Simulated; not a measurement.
## The I–V curve of a HfN/WSe2/NbC junction: the strained electrode, electrode HfN rock salt(111)

PBE+D3(BJ) DFT, plane waves, PAW files.

Symmetry: R-3m, No. 166, trigonal system. Conventional cell: a = 3.300 Å, b = 3.300 Å, c = 7.680 Å, α = 90.00°, β = 90.00°, γ = 120.00°. Hf has 6 N at 2.30 Å nearest. Nearest to N lie 6 Hf at 2.30 Å. Farther neighbours and most contacts between anions are not listed.

This run has no spin polarisation although its electron count is odd.

Step by step:

```csv
step,energy less that of the first step (eV),largest force component (eV/Å),pressure (GPa),volume (Å³)
1,0.0000,0.0000,-11.58,72.43
2,-0.0005,0.0000,-7.46,71.19
3,-0.0073,0.0000,-9.81,71.88
4,-0.0074,0.0000,-9.77,71.87
5*,-0.0059,0.0000,-9.80,71.87
6,-0.0060,0.0000,-9.77,71.86
7*,-0.0059,0.0000,-9.77,71.86
```

Relaxation steps marked * repeat the geometry before them on a plane-wave basis chosen anew for their cell, so energy and pressure can jump there. Relaxation step 2 was tried and not accepted.

Forces are held to the 36 operations that the run works with; a distortion that breaks them can't arise in this run.

```csv
"conventional cell, symmetrised",before,after,change
a (Å),3.300,3.300,+0.0 %
b (Å),3.300,3.300,+0.0 %
c (Å),7.680,7.620,-0.8 %
volume (Å³/atom),12.07,11.98,-0.8 %
```

Final coordinates:

```cif
data_structure
_symmetry_space_group_name_H-M 'P 1'
_symmetry_Int_Tables_number 1
_cell_length_a 3.3000
_cell_length_b 3.3000
_cell_length_c 7.6198
_cell_angle_alpha 90.000
_cell_angle_beta 90.000
_cell_angle_gamma 120.000
_cell_volume 71.86
loop_
_atom_site_label
_atom_site_type_symbol
_atom_site_fract_x
_atom_site_fract_y
_atom_site_fract_z
_atom_site_occupancy
Hf1 Hf 0.00000 0.00000 0.00000 1
N2 N 0.33333 0.66667 0.16667 1
Hf3 Hf 0.66667 0.33333 0.33333 1
N4 N 0.00000 0.00000 0.50000 1
Hf5 Hf 0.33333 0.66667 0.66667 1
N6 N 0.66667 0.33333 0.83333 1
```

Numbers from this step:

```yaml
free_energy: -48328.1813 eV
fermi_energy: 22.96 eV
pressure: -9.768 GPa
```

Q: Write an input that reproduces this.

The system, level and task follow from the heading and the kind of results. Meshes, cutoffs and thresholds can't be read from the results; these are the ones that the run used.

Contents of input.yaml:

```yaml
crystal:
  lattice:
    - [3.3, 0.0, 0.0]
    - [-1.65, 2.8578838325, 0.0]
    - [0.0, 0.0, 7.6802019633]
  atoms:
    - { symbol: Hf, position: [0.0, 0.0, 0.0] }
    - { symbol: "N", position: [0.3333333333, 0.6666666667, 0.1666666667] }
    - { symbol: Hf, position: [0.6666666667, 0.3333333333, 0.3333333333] }
    - { symbol: "N", position: [0.0, 0.0, 0.5] }
    - { symbol: Hf, position: [0.3333333333, 0.6666666667, 0.6666666667] }
    - { symbol: "N", position: [0.6666666667, 0.3333333333, 0.8333333333] }
kpoints:
  mp_grid: { grid: [12, 12, 4] }
scf:
  occupations: { method: fermi_dirac, width: 0.1 }
  max_iter: 150
hamiltonian:
  xc: pbe
  dispersion: d3bj
relax:
  f_tol: 0.01
  max_steps: 40
  cell: { fix: [a, b, angles] }
```

Command:

```console
dft run input.yaml --threads 4 --pin off --max-ram 16384MiB --backend cpu --events-out ev --progress --plain --runs-dir out
```

Measured cost of this study's runs, whether or not they are used above (cutoff 420 eV), all on 4 threads of Arm Neoverse V1, shared host:

| run | level | formula | atoms | k-mesh | wall time |
| --- | --- | --- | --- | --- | --- |
| cell relaxation | PBE+D3(BJ) | HfN | 6 | 12×12×4 | 29 s |
| cell relaxation | PBE+D3(BJ) | NbC | 6 | 12×12×4 | 11 s |
| relaxation of atoms | PBE+D3(BJ) | HfNbWCSe2N | 14 | 8×8×1 | 2.1 min |
| SCF and current under bias | PBE | Hf8Nb9W3C8Se6N9 | 43 | 12×12×1 | 1.6 h |
| SCF, transmission and DOS | PBE | Hf7Nb8W3C7Se6N8 | 39 | 12×12×1 | 8.2 min |

[Logs are printed without paths, hosts, clocks, repeated set-up lines and the standing remarks that a program may print on its own settings, such as how far it seeks lower states.]

[Hosts, paths, dates, database ids (printed as entryN), source tags and the programs' standing remarks are cut or masked in the printed files.]
